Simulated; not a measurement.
```
! title: Cr4In, from a guessed structure to a relaxed one
! method: DFT, PBEsol, plane-wave PAW, files of the set soft_1, scalar-relativistic, ferromagnetic start, cell and ions relaxed at zero pressure; PAW set soft_1
! program: unnamed code
! settings: cutoff 420 eV, 7×7×7 k-mesh, Fermi-Dirac occupations, smearing width 0.05 eV, collinear spin, PAW set soft 1, starting moments 0 3 3 3 3 μB
! cost: 1 run, 20 s in all on 4 threads of Arm Neoverse V2, shared host (the runs of this entry)
! notes: In doubt: warnings of the run leave room for a lower electronic state, so energies may not be the lowest and differences between runs may mislead. The run is spin-polarised, with a total moment of -4.50 μB a cell (absolute 4.59). The program’s warnings: other magnetic order and seeded moment not kept. The program estimates, without running it, that another magnetic order lies lower than the one relaxed here.
! space group, relaxed: Im-3m
! conventional cell: a = 5.611, b = 5.611, c = 5.611 Å; α = 90.0°, β = 90.0°, γ = 90.0°
! volume per atom: 17.67 Å³ (guess 15.07)
! total moment: 4.50 μB in the cell of 5 atoms
CELL_PARAMETERS angstrom
-2.80569 2.80569 2.80569
2.80569 -2.80569 2.80569
2.80569 2.80569 -2.80569
ATOMIC_POSITIONS crystal
In 0.00000 0.00000 0.00000
Cr 0.50000 0.50000 0.50000
Cr 0.50000 0.00000 0.00000
Cr 0.00000 0.50000 0.00000
Cr 0.00000 0.00000 0.50000
```

[Logs are printed without paths, hosts, clocks, repeated set-up lines and the standing remarks that a program may print on its own settings, such as how far it seeks lower states.]

[Hosts, paths, dates, database ids (printed as entryN), source tags and the programs' standing remarks are cut or masked in the printed files.]
